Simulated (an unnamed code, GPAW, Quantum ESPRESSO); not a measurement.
# Calculated records

## CsRb (Rb on 50 % of the Cs sites, one arrangement): unfolded bands

The cell holds 16 atoms: 8 Rb and 8 Cs. Cell: a = 11.941 Å, b = 11.941 Å, c = 13.830 Å, α = 105.9°, β = 105.9°, γ = 71.5°. It derives from Cs and Rb. How the cell was made: substitutional alloy; site: Cs; solute: Rb; fraction 0.5; sites picked by the rule 'random', which a small cell need not show; lattice typed at the start.; then relaxed.

```
method                                                                                                  : DFT, LDA, plane-wave PAW, default files, scalar-relativistic
program                                                                                                 : unnamed code
settings of one run                                                                                     : cutoff 420 eV, 4×4×4 k-mesh, Fermi-Dirac occupations, smearing width 0.05 eV, photon energies (21.2, 40.8, 60, 1486.7, 8047.8) eV, gaussian fwhm 0.1 eV, lorentzian fwhm at zero 0.1 eV, lorentzian slope 0.08 eV per eV, sample temperature 300 K, light unpolarised, analyser angle 45 deg from the beam (unpolarised) or the polarisation (linear), emission gaussian fwhm 0.3 eV, DOS method Gaussian, spectral half width 0.2 eV, supercell matrix ([0, -2, -1], [-2, 0, -1], [-1, -1, -3]), paw, PAW set soft 2
notes                                                                                                   : The structure was built from a prototype and need not be the compound’s stable phase. At 1486.7 eV the valence spectrum has its highest listed peak within 13 eV at 10.7 eV (Cs 5p), and the deeper Rb 4p line at 13.1 eV is higher still (without the spin–orbit splitting that a measurement shows). Spin–orbit coupling is left out, which matters for the heavy atoms here.
least gap of the main run, on its meshes and path                                                       : under 0.05 eV or none
weight of the stored levels near the edges (6 eV each way at most) held by levels of under half a state : 80 %, in 37.7 levels a point
strongest listed peak within 13 eV of the zero, at 1486.7 eV                                            : 10.7 eV binding, mostly Cs 5p
strongest listed peak within 13 eV of the zero, at 21.2 eV                                              : 10.7 eV binding, mostly Cs 5p
```

In CsRb (Rb on 50 % of the Cs sites, one arrangement), 9 % of the unfolded weight of the stored levels near the edges (6 eV each way at most) lies in levels of weight 0.8 or more, which follow one band of the small cell, and 80 % in levels under 0.5 (counting the strongest levels, 40 or so a point); close or degenerate levels can share a band's weight without a visible splitting, and the cell has no clear gap on its mesh. At 21.2 eV the valence spectrum has its highest listed peak within 10.8 eV at 10.7 eV (Cs 5p).

Measured cost of this study's runs, whether or not they are used above (unnamed code, LDA, CsRb, 16 atoms, k-mesh 4×4×4, cutoff 420 eV), on shared hosts:

| run | hardware | wall time |
| --- | --- | --- |
| SCF, states at listed k-points and DOS | 4 threads of Arm Neoverse V2 | 21 min |
| relaxation of atoms | 8 threads of AMD EPYC 9B45 (Zen 5) | 2 min |

[Logs are printed without paths, hosts, clocks, repeated set-up lines and the standing remarks that a program may print on its own settings, such as how far it seeks lower states.]

[Hosts, paths, dates, database ids (printed as entryN), source tags and the programs' standing remarks are cut or masked in the printed files.]

[Maps of the electrostatic potential energy from the unnamed code leave out the sawtooth potential of an applied field or a dipole correction, so their vacuum need not be flat; work functions include it.]

[This study's Quantum ESPRESSO runs used version 7.5.]
